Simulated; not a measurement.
# Transmission past a defect: SiC wire along [110], 4 atoms a period, H-terminated, Au placed on top of one Si, part 3 of 4

Wanted: the relaxed defect and the transmission past it, beside the channels of the perfect wire.

DFT PBE, plane waves, PAW; relaxation of a wire's period (the session's first sound run).

So far. Step 2 (The relaxed wire): The cell's length comes to 3.138 Å with spin left out. Step 3 (Bands of the perfect wire): At the computed energy nearest the Fermi level there are 0 channels a spin; the gap is 4.62 eV.

## Step 4: Relaxing the junction

This step: DFT PBE, plane waves, PAW; relaxation of a junction in a wire, ends held.

System of this step: SiC wire along [110], 4 atoms a period, H-terminated, Au placed on top of one Si. The cell holds 91 atoms: 54 H, 18 Si, 18 C and 1 Au. Cell: a = 11.580 Å, b = 10.749 Å, c = 28.246 Å, α = 90.0°, β = 90.0°, γ = 90.0°. Regions: held atoms, 60 atoms (36 H, 12 Si and 12 C); free atoms, 31 atoms (18 H, 6 Si, 6 C and 1 Au). Vacuum lies along a and b. The structure's axis is c.

31 atoms at the defect are free to relax, while 60 stay where the perfect wire has them, so that the ends still repeat as a lead. The cutoff is set under the files' recommended one to save time.

The input, input.yaml:

```yaml
crystal:
  lattice:
    - [11.58, 0.0, 0.0]
    - [0.0, 10.749, 0.0]
    - [0.0, 0.0, 28.246024136]
  atoms:
    - { symbol: H, position: [0.287120246, 0.53706541, 0.0] }
    - { symbol: Si, position: [0.367589594, 0.428076052, 0.0] }
    - { symbol: C, position: [0.65061819, 0.570227072, 0.0] }
    - { symbol: H, position: [0.707816418, 0.652152796, 0.0] }
    - { symbol: H, position: [0.706842532, 0.487419408, 0.0] }
    - { symbol: C, position: [0.458408212, 0.433441899, 0.055555556] }
    - { symbol: H, position: [0.488619038, 0.687049105, 0.055555556] }
    - { symbol: H, position: [0.511971577, 0.348164295, 0.055555556] }
    - { symbol: Si, position: [0.560481325, 0.570918001, 0.055555556] }
    - { symbol: H, position: [0.295578739, 0.312101722, 0.0] }
    - { symbol: H, position: [0.287120246, 0.53706541, 0.111111111] }
    - { symbol: Si, position: [0.367589594, 0.428076052, 0.111111111] }
    - { symbol: C, position: [0.65061819, 0.570227072, 0.111111111] }
    - { symbol: H, position: [0.707816418, 0.652152796, 0.111111111] }
    - { symbol: H, position: [0.706842532, 0.487419408, 0.111111111] }
    - { symbol: C, position: [0.458408212, 0.433441899, 0.166666667] }
    - { symbol: H, position: [0.488619038, 0.687049105, 0.166666667] }
    - { symbol: H, position: [0.511971577, 0.348164295, 0.166666667] }
    - { symbol: Si, position: [0.560481325, 0.570918001, 0.166666667] }
    - { symbol: H, position: [0.295578739, 0.312101722, 0.111111111] }
    - { symbol: H, position: [0.287120246, 0.53706541, 0.222222222] }
    - { symbol: Si, position: [0.367589594, 0.428076052, 0.222222222] }
    - { symbol: C, position: [0.65061819, 0.570227072, 0.222222222] }
    - { symbol: H, position: [0.707816418, 0.652152796, 0.222222222] }
    - { symbol: H, position: [0.706842532, 0.487419408, 0.222222222] }
    - { symbol: C, position: [0.458408212, 0.433441899, 0.277777778] }
    - { symbol: H, position: [0.488619038, 0.687049105, 0.277777778] }
    - { symbol: H, position: [0.511971577, 0.348164295, 0.277777778] }
    - { symbol: Si, position: [0.560481325, 0.570918001, 0.277777778] }
    - { symbol: H, position: [0.295578739, 0.312101722, 0.222222222] }
[... 55 atom lines left out ...]
    - { symbol: C, position: [0.458408212, 0.433441899, 0.944444444] }
    - { symbol: H, position: [0.488619038, 0.687049105, 0.944444444] }
    - { symbol: H, position: [0.511971577, 0.348164295, 0.944444444] }
    - { symbol: Si, position: [0.560481325, 0.570918001, 0.944444444] }
    - { symbol: H, position: [0.295578739, 0.312101722, 0.888888889] }
    - { symbol: Au, position: [0.697460521, 0.747060822, 0.5], spin: 0.4 }
magnetization:
  spin_polarized: true
kpoints:
  mp_grid: { grid: [1, 1, 1] }
scf:
  occupations: { method: fermi_dirac, width: 0.1 }
hamiltonian:
  xc: pbe
relax:
  constraints:
    - { sites: [0, 1, 2, 3, 4, 5, 6, 7, 8, 9, 10, 11, 12, 13, 14, 15, 16, 17, 18, 19, 20, 21, 22, 23, 24, 25, 26, 27, 28, 29, 60, 61, 62, 63, 64, 65, 66, 67, 68, 69, 70, 71, 72, 73, 74, 75, 76, 77, 78, 79, 80, 81, 82, 83, 84, 85, 86, 87, 88, 89] }
  f_tol: 0.06
  max_steps: 35
basis:
  ecutwfc: "350 eV"
```

Run with:

```sh
$ dft run input.yaml --threads 4 --pin off --max-ram 16384MiB --backend cpu --events-out ev --progress --plain --runs-dir out
```

Numbers of over 12 decimals in the logs are rounded to 6 here.

Output:

```text
[...]
Warning: crystal.symmetry: narrowed to the stabiliser of the relax constraints — unitary ops 2 → 1; lowered at sites 30, 31, 32, 33, 34, 39, 60, 61, 62, 63, 64, 69 (the operations that carried what is held of a site onto what its image site leaves free; the constrained walk keeps no symmetry that its constraints do not admit)
[...]
Crystal: 91 atoms, lattice volume = 3515.879 Å³
Basis set: ecut = 350 eV, 52301 PW (Γ), exchange–correlation on 144×144×360 points (8 copies of the dense FFT grid, shifted against one another)
Bands: 200, of which v1, the nominal top of the filled ones, is band 109 counted from 1 (108 counted from 0)
Symmetry: 1 space group operations
k-points: 1
[...]
Starting moments: Σ|m| = 0.4 μB on 1 of 91 sites
[...]
SCF iter   1: F=—  HF=-30027.840671 eV  |F-HF|=—  |Δ(HF+E_count)|=         —  Δρ=3.09e-2 (↑3.09e-2 ↓3.07e-2)  dr2=1.71e2  dr2_m=7.03e-2  M=0.180 μB ∫|m|=0.187 μB  β_m=0.30  ethr=3.10e-3  ⟨swp⟩=9.0  Hψ=2476  notcnv=0  defer=34
[...]
spin=Collinear: LDOS preconditioning applied to the charge; magnetization (m = ρ↑ − ρ↓) channel mixes plain (no charge-response kernel on spin).
SCF iter   2: F=—  HF=-29985.585123 eV  |F-HF|=—  |Δ(HF+E_count)|=    4.23e1  Δρ=1.59e-2 (↑1.59e-2 ↓1.57e-2)  dr2=3.74e1  dr2_m=3.78e-2  M=0.181 μB ∫|m|=0.186 μB  β_m=0.30  ethr=3.10e-3  ⟨swp⟩=4.0  Hψ=886  notcnv=0  defer=144
[...]
SCF iter   7: F=—  HF=-29973.960013 eV  |F-HF|=—  |Δ(HF+E_count)|=   1.33e-1  Δρ=8.87e-4 (↑8.53e-4 ↓8.87e-4)  dr2=1.61e-1  dr2_m=1.81e-3  M=0.263 μB ∫|m|=0.269 μB  β_m=0.30  ethr=3.15e-4  ⟨swp⟩=3.0  Hψ=497  notcnv=0  defer=154
[...]
spin-set hold released at iteration 7 (site moments contracting): the magnetisation degrees of freedom join the quasi-Newton model from the next iteration; the mixer history was flushed
SCF iter   8: F=—  HF=-29973.957437 eV  |F-HF|=—  |Δ(HF+E_count)|=   2.58e-3  Δρ=6.85e-4 (↑6.09e-4 ↓6.85e-4)  dr2=1.15e-1  dr2_m=1.22e-3  M=0.300 μB ∫|m|=0.309 μB  β_m=0.65  ethr=7.44e-5  ⟨swp⟩=1.0  Hψ=460  notcnv=0  defer=154
[...]
SCF iter  16: F=-29973.979891 eV  HF=-29973.979891 eV  |F-HF|=1.73e-7  |Δ(HF+E_count)|=   4.89e-6  Δρ=2.65e-6 (↑2.65e-6 ↓2.53e-6)  dr2=9.43e-7  dr2_m=1.03e-7  M=0.908 μB ∫|m|=0.966 μB  ethr=6.66e-10  ⟨swp⟩=3.0  Hψ=762  notcnv=0
SCF 1 converged in 16 iterations: F = -29973.979891 eV  dr2 = 9.43e-7
[...]
relax step   1: F+E_penalty+E_count = -29973.97989066 eV  Δ(F+E_penalty+E_count) = +0.000e0 eV  max|allowed force component| = 2.795e0 eV/Å  Δτ_max = 0.0000 Å  (16 SCF iters, dr2 threshold 9.00e-5 eV, accepted)
[...]
Starting moments: Σ|m| = 0.4 μB on 1 of 91 sites; this step starts from the density that it was given
[...]
SCF iter   1: F=—  HF=-29974.561233 eV  |F-HF|=—  |Δ(HF+E_count)|=         —  Δρ=1.33e-3 (↑1.33e-3 ↓1.30e-3)  dr2=9.39e-2  dr2_m=2.31e-2  M=0.856 μB ∫|m|=0.912 μB  β_m=0.30  ethr=4.28e-5  ⟨swp⟩=1.5  Hψ=1582  notcnv=0  defer=160
[...]
spin=Collinear: Resta preconditioning applied to the charge; magnetization (m = ρ↑ − ρ↓) channel mixes plain (no charge-response kernel on spin).
SCF iter   2: F=—  HF=-29974.550753 eV  |F-HF|=—  |Δ(HF+E_count)|=   1.05e-2  Δρ=8.98e-4 (↑8.98e-4 ↓8.53e-4)  dr2=2.68e-2  dr2_m=1.22e-2  M=0.860 μB ∫|m|=0.916 μB  β_m=0.48  ethr=4.28e-5  ⟨swp⟩=2.0  Hψ=405  notcnv=0  defer=160
[...]
SCF iter   7: F=-29974.556233 eV  HF=-29974.556233 eV  |F-HF|=1.26e-7  |Δ(HF+E_count)|=   1.37e-6  Δρ=2.39e-6 (↑1.86e-6 ↓2.39e-6)  dr2=1.18e-7  dr2_m=1.20e-7  M=0.873 μB ∫|m|=0.930 μB  ethr=6.09e-10  ⟨swp⟩=1.0  Hψ=855  notcnv=0
SCF 2 converged in 7 iterations: F = -29974.556233 eV  dr2 = 1.18e-7
relax step   2: F+E_penalty+E_count = -29974.55623303 eV  Δ(F+E_penalty+E_count) = -5.763e-1 eV  max|allowed force component| = 1.213e0 eV/Å  Δτ_max = 0.1976 Å  (7 SCF iters, dr2 threshold 1.00e-4 eV, accepted)
SCF iter   1: F=—  HF=-29974.734562 eV  |F-HF|=—  |Δ(HF+E_count)|=         —  Δρ=1.00e-3 (↑9.94e-4 ↓1.00e-3)  dr2=2.77e-2  dr2_m=2.20e-2  M=0.825 μB ∫|m|=0.882 μB  β_m=0.30  ethr=2.95e-4  ⟨swp⟩=6.0  Hψ=1104  notcnv=0  defer=166
[...]
SCF iter   8: F=-29974.745360 eV  HF=-29974.745360 eV  |F-HF|=1.06e-8  |Δ(HF+E_count)|=   7.65e-7  Δρ=1.06e-6 (↑1.06e-6 ↓9.91e-7)  dr2=5.33e-8  dr2_m=2.74e-8  M=0.853 μB ∫|m|=0.911 μB  ethr=4.88e-11  ⟨swp⟩=1.0  Hψ=993  notcnv=0
SCF 3 converged in 8 iterations: F = -29974.745360 eV  dr2 = 5.33e-8
relax step   3: F+E_penalty+E_count = -29974.74536019 eV  Δ(F+E_penalty+E_count) = -1.891e-1 eV  max|allowed force component| = 5.421e-1 eV/Å  Δτ_max = 0.1949 Å  (8 SCF iters, dr2 threshold 9.19e-5 eV, accepted)
[... from here on, the SCF cycles and remarks between the steps are left out ...]
relax step   4: F+E_penalty+E_count = -29974.83134039 eV  Δ(F+E_penalty+E_count) = -8.598e-2 eV  max|allowed force component| = 2.353e-1 eV/Å  Δτ_max = 0.1988 Å  (8 SCF iters, dr2 threshold 5.53e-5 eV, accepted)
relax step   5: F+E_penalty+E_count = -29974.87156335 eV  Δ(F+E_penalty+E_count) = -4.022e-2 eV  max|allowed force component| = 1.460e-1 eV/Å  Δτ_max = 0.2000 Å  (9 SCF iters, dr2 threshold 1.04e-5 eV, accepted)
relax step   6: F+E_penalty+E_count = -29974.89147776 eV  Δ(F+E_penalty+E_count) = -1.991e-2 eV  max|allowed force component| = 1.004e-1 eV/Å  Δτ_max = 0.2000 Å  (9 SCF iters, dr2 threshold 4.02e-6 eV, accepted)
relax step   7: F+E_penalty+E_count = -29974.91009904 eV  Δ(F+E_penalty+E_count) = -1.862e-2 eV  max|allowed force component| = 9.958e-2 eV/Å  Δτ_max = 0.1951 Å  (8 SCF iters, dr2 threshold 3.88e-6 eV, accepted)
relax step   8: F+E_penalty+E_count = -29974.93403770 eV  Δ(F+E_penalty+E_count) = -2.394e-2 eV  max|allowed force component| = 1.527e-1 eV/Å  Δτ_max = 0.1980 Å  (8 SCF iters, dr2 threshold 4.69e-6 eV, accepted)
relax step   9: F+E_penalty+E_count = -29974.96754218 eV  Δ(F+E_penalty+E_count) = -3.350e-2 eV  max|allowed force component| = 2.116e-1 eV/Å  Δτ_max = 0.1954 Å  (7 SCF iters, dr2 threshold 2.30e-5 eV, accepted)
relax step  10: F+E_penalty+E_count = -29975.01530657 eV  Δ(F+E_penalty+E_count) = -4.776e-2 eV  max|allowed force component| = 3.111e-1 eV/Å  Δτ_max = 0.1917 Å  (7 SCF iters, dr2 threshold 4.48e-5 eV, accepted)
relax step  11: F+E_penalty+E_count = -29975.07001076 eV  Δ(F+E_penalty+E_count) = -5.470e-2 eV  max|allowed force component| = 4.127e-1 eV/Å  Δτ_max = 0.1984 Å  (7 SCF iters, dr2 threshold 9.68e-5 eV, accepted)
[...]
atom  24  H      0.02042069     0.03112725     0.00056863
  atom  25  H      0.02018559    -0.02809645     0.00174831
  atom  26  C     -0.01547359     0.04365065     0.00204902
  atom  27  H      0.00290916     0.00563640     0.01773921
  atom  28  H      0.01113101    -0.02655508     0.01234194
  atom  29  Si     0.02411487    -0.01728465    -0.04189615
  atom  30  H     -0.00554305    -0.00588823     0.00219357
  atom  31  H     -0.00069993     0.00006556    -0.00151388
  atom  32  Si    -0.00124743     0.00046938     0.00205744
  atom  33  C     -0.00554419    -0.00194358    -0.00707535
  atom  34  H     -0.00253317     0.00273128     0.00452519
  atom  35  H     -0.00038362    -0.00271953     0.00230341
  atom  36  C     -0.00467634    -0.00854195    -0.00012571
  atom  37  H      0.00340975    -0.00278488    -0.00090060
  atom  38  H      0.00062627    -0.00030694    -0.00205238
  atom  39  Si    -0.00041561     0.00697830     0.00653030
  atom  40  H      0.00010271    -0.00072610    -0.00247820
[...]
atom  80  H     -0.00557994    -0.00612740    -0.00157645
  atom  81  H     -0.00885958     0.00700933    -0.00029495
  atom  82  Si     0.01261783    -0.00218458     0.00211198
  atom  83  C     -0.04696927    -0.01175849    -0.00291205
  atom  84  H      0.02100914     0.03096375     0.00005733
  atom  85  H      0.02141346    -0.02807301     0.00018640
  atom  86  C     -0.01502978     0.03583872    -0.00123660
  atom  87  H     -0.00386706     0.00792033    -0.00017355
  atom  88  H      0.01973386    -0.02770188     0.00004074
  atom  89  Si     0.00600167    -0.00540069     0.00106639
  atom  90  H     -0.00653782    -0.00681026    -0.00040873
  atom  91  Au     0.00456006     0.02268954     0.00028382
  max |Σ_I F_I| component: 1.25e-5 eV/Å
--- Relaxed structure (18 steps of the walk, 18 accepted, 0 SCFs on fresh bases) ---
  F+E_penalty+E_count = -29975.27089719 eV   max|allowed force component| = 2.269e-2 eV/Å
  atoms:
    - { symbol: H, position: [0.287120246, 0.53706541, 0.0] }
    - { symbol: Si, position: [0.367590, 0.428076052, 0.0] }
    - { symbol: C, position: [0.65061819, 0.570227072, 0.0] }
    - { symbol: H, position: [0.707816418, 0.652152796, 0.0] }
    - { symbol: H, position: [0.706842532, 0.487419, 0.0] }
    - { symbol: C, position: [0.458408, 0.433441899, 0.055556] }
    - { symbol: H, position: [0.488619038, 0.687049105, 0.055556] }
    - { symbol: H, position: [0.511971577, 0.348164295, 0.055556] }
    - { symbol: Si, position: [0.560481325, 0.570918001, 0.055556] }
    - { symbol: H, position: [0.295578739, 0.312101722, 0.0] }
    - { symbol: H, position: [0.287120246, 0.53706541, 0.111111111] }
    - { symbol: Si, position: [0.367590, 0.428076052, 0.111111111] }
    - { symbol: C, position: [0.65061819, 0.570227072, 0.111111111] }
    - { symbol: H, position: [0.707816418, 0.652152796, 0.111111111] }
    - { symbol: H, position: [0.706842532, 0.487419, 0.111111111] }
    - { symbol: C, position: [0.458408, 0.433441899, 0.166666667] }
    - { symbol: H, position: [0.488619038, 0.687049105, 0.166666667] }
    - { symbol: H, position: [0.511971577, 0.348164295, 0.166666667] }
    - { symbol: Si, position: [0.560481325, 0.570918001, 0.166666667] }
    - { symbol: H, position: [0.295578739, 0.312101722, 0.111111111] }
    - { symbol: H, position: [0.287120246, 0.53706541, 0.222222222] }
    - { symbol: Si, position: [0.367590, 0.428076052, 0.222222222] }
    - { symbol: C, position: [0.65061819, 0.570227072, 0.222222222] }
    - { symbol: H, position: [0.707816418, 0.652152796, 0.222222222] }
    - { symbol: H, position: [0.706842532, 0.487419, 0.222222222] }
    - { symbol: C, position: [0.458408, 0.433441899, 0.277777778] }
    - { symbol: H, position: [0.488619038, 0.687049105, 0.277777778] }
    - { symbol: H, position: [0.511971577, 0.348164295, 0.277777778] }
    - { symbol: Si, position: [0.560481325, 0.570918001, 0.277777778] }
    - { symbol: H, position: [0.295578739, 0.312101722, 0.222222222] }
    - { symbol: H, position: [0.287421, 0.538895, 0.332918] }
    - { symbol: Si, position: [0.367257, 0.429291, 0.333226] }
    - { symbol: C, position: [0.651615, 0.569217, 0.333061] }
    - { symbol: H, position: [0.709264, 0.650901, 0.332999] }
    - { symbol: H, position: [0.707450, 0.485992, 0.332581] }
    - { symbol: C, position: [0.457728, 0.434973, 0.388899] }
    - { symbol: H, position: [0.494061, 0.687925, 0.390345] }
    - { symbol: H, position: [0.509386, 0.348232, 0.389501] }
    - { symbol: Si, position: [0.562718, 0.569670, 0.388807] }
    - { symbol: H, position: [0.294532, 0.313827, 0.333605] }
    - { symbol: H, position: [0.289591, 0.546215, 0.444039] }
    - { symbol: Si, position: [0.366477, 0.434223, 0.444292] }
    - { symbol: C, position: [0.654970, 0.562180, 0.443856] }
    - { symbol: H, position: [0.717915, 0.638985, 0.443645] }
    - { symbol: H, position: [0.704389, 0.474238, 0.443628] }
    - { symbol: C, position: [0.457498, 0.437537, 0.499913] }
    - { symbol: H, position: [0.484487, 0.687793, 0.499707] }
    - { symbol: H, position: [0.508531, 0.350194, 0.499815] }
    - { symbol: Si, position: [0.568247, 0.567124, 0.499902] }
    - { symbol: H, position: [0.291271, 0.320680, 0.445151] }
    - { symbol: H, position: [0.289205, 0.545057, 0.555933] }
    - { symbol: Si, position: [0.366491, 0.433393, 0.555538] }
    - { symbol: C, position: [0.654250, 0.563288, 0.556119] }
    - { symbol: H, position: [0.716573, 0.640675, 0.556432] }
    - { symbol: H, position: [0.704382, 0.475818, 0.556541] }
    - { symbol: C, position: [0.457773, 0.434199, 0.610931] }
    - { symbol: H, position: [0.491679, 0.687542, 0.609396] }
    - { symbol: H, position: [0.510199, 0.348020, 0.610216] }
    - { symbol: Si, position: [0.561453, 0.570074, 0.611025] }
    - { symbol: H, position: [0.291705, 0.319544, 0.554494] }
    - { symbol: H, position: [0.287120246, 0.53706541, 0.666666667] }
    - { symbol: Si, position: [0.367590, 0.428076052, 0.666666667] }
    - { symbol: C, position: [0.65061819, 0.570227072, 0.666666667] }
    - { symbol: H, position: [0.707816418, 0.652152796, 0.666666667] }
    - { symbol: H, position: [0.706842532, 0.487419, 0.666666667] }
    - { symbol: C, position: [0.458408, 0.433441899, 0.722222222] }
    - { symbol: H, position: [0.488619038, 0.687049105, 0.722222222] }
    - { symbol: H, position: [0.511971577, 0.348164295, 0.722222222] }
    - { symbol: Si, position: [0.560481325, 0.570918001, 0.722222222] }
    - { symbol: H, position: [0.295578739, 0.312101722, 0.666666667] }
    - { symbol: H, position: [0.287120246, 0.53706541, 0.777777778] }
    - { symbol: Si, position: [0.367590, 0.428076052, 0.777777778] }
    - { symbol: C, position: [0.65061819, 0.570227072, 0.777777778] }
    - { symbol: H, position: [0.707816418, 0.652152796, 0.777777778] }
    - { symbol: H, position: [0.706842532, 0.487419, 0.777777778] }
    - { symbol: C, position: [0.458408, 0.433441899, 0.833333333] }
    - { symbol: H, position: [0.488619038, 0.687049105, 0.833333333] }
    - { symbol: H, position: [0.511971577, 0.348164295, 0.833333333] }
    - { symbol: Si, position: [0.560481325, 0.570918001, 0.833333333] }
    - { symbol: H, position: [0.295578739, 0.312101722, 0.777777778] }
    - { symbol: H, position: [0.287120246, 0.53706541, 0.888889] }
    - { symbol: Si, position: [0.367590, 0.428076052, 0.888889] }
    - { symbol: C, position: [0.65061819, 0.570227072, 0.888889] }
    - { symbol: H, position: [0.707816418, 0.652152796, 0.888889] }
    - { symbol: H, position: [0.706842532, 0.487419, 0.888889] }
    - { symbol: C, position: [0.458408, 0.433441899, 0.944444444] }
    - { symbol: H, position: [0.488619038, 0.687049105, 0.944444444] }
    - { symbol: H, position: [0.511971577, 0.348164295, 0.944444444] }
    - { symbol: Si, position: [0.560481325, 0.570918001, 0.944444444] }
    - { symbol: H, position: [0.295578739, 0.312101722, 0.888889] }
    - { symbol: Au, position: [0.558482, 0.830798, 0.499416] }
[key lines of the parts left out:]
SCF converged after 9 iterations
Magnetization: 0.9588 μB (108.9794 up, 108.0206 down)
Free energy (F): -29975.270897 eV
Fermi energy:    -2.217539 eV
```

Wall time 7.4 min (4 threads of Arm Neoverse V1, shared host); peak memory 3.4 GiB; 29 min of CPU time.

The steps of the relaxation:

```
step  energy less that of the first step (eV)  largest force component (eV/Å)
   1                                   0.0000                          2.7952
   2                                  -0.5763                          1.2128
   3                                  -0.7655                          0.5421
   4                                  -0.8514                          0.2353
   5                                  -0.8917                          0.1460
   6                                  -0.9116                          0.1004
   7                                  -0.9302                          0.0996
   8                                  -0.9541                          0.1527
   9                                  -0.9877                          0.2116
  10                                  -1.0354                          0.3111
  11                                  -1.0901                          0.4127
  12                                  -1.1675                          0.5160
  13                                  -1.2045                          0.5329
  14                                  -1.2578                          0.3529
  15                                  -1.2671                          0.4543
  16                                  -1.2890                          0.0543
  17                                  -1.2890                          0.0542
  18                                  -1.2910                          0.0227
```

The atoms that moved most (Å):

```csv
atom,dx,dy,dz,length
Au91,-1.609,0.900,-0.017,1.844
H44,0.117,-0.142,-0.023,0.185
H54,0.101,-0.123,0.025,0.162
H45,-0.028,-0.142,-0.023,0.146
H55,-0.028,-0.125,0.028,0.131
H50,-0.050,0.092,0.020,0.107
H41,0.029,0.098,-0.011,0.103
C43,0.050,-0.086,-0.017,0.101
```

This step gave:

* energy at zero smearing: -29975.2609 eV
* total moment: 0.9588 μB
* absolute moment: 1.015 μB

The largest force component on a free atom ends at 0.023 eV/Å, under the limit of 0.06. Au ends nearest to H at 1.76 Å and Si at 2.84 Å.

[end of part 3 of 4]

[Logs are printed without paths, hosts, clocks, repeated set-up lines and the standing remarks that a program may print on its own settings, such as how far it seeks lower states.]

[Hosts, paths, dates, database ids (printed as entryN), source tags and the programs' standing remarks are cut or masked in the printed files.]
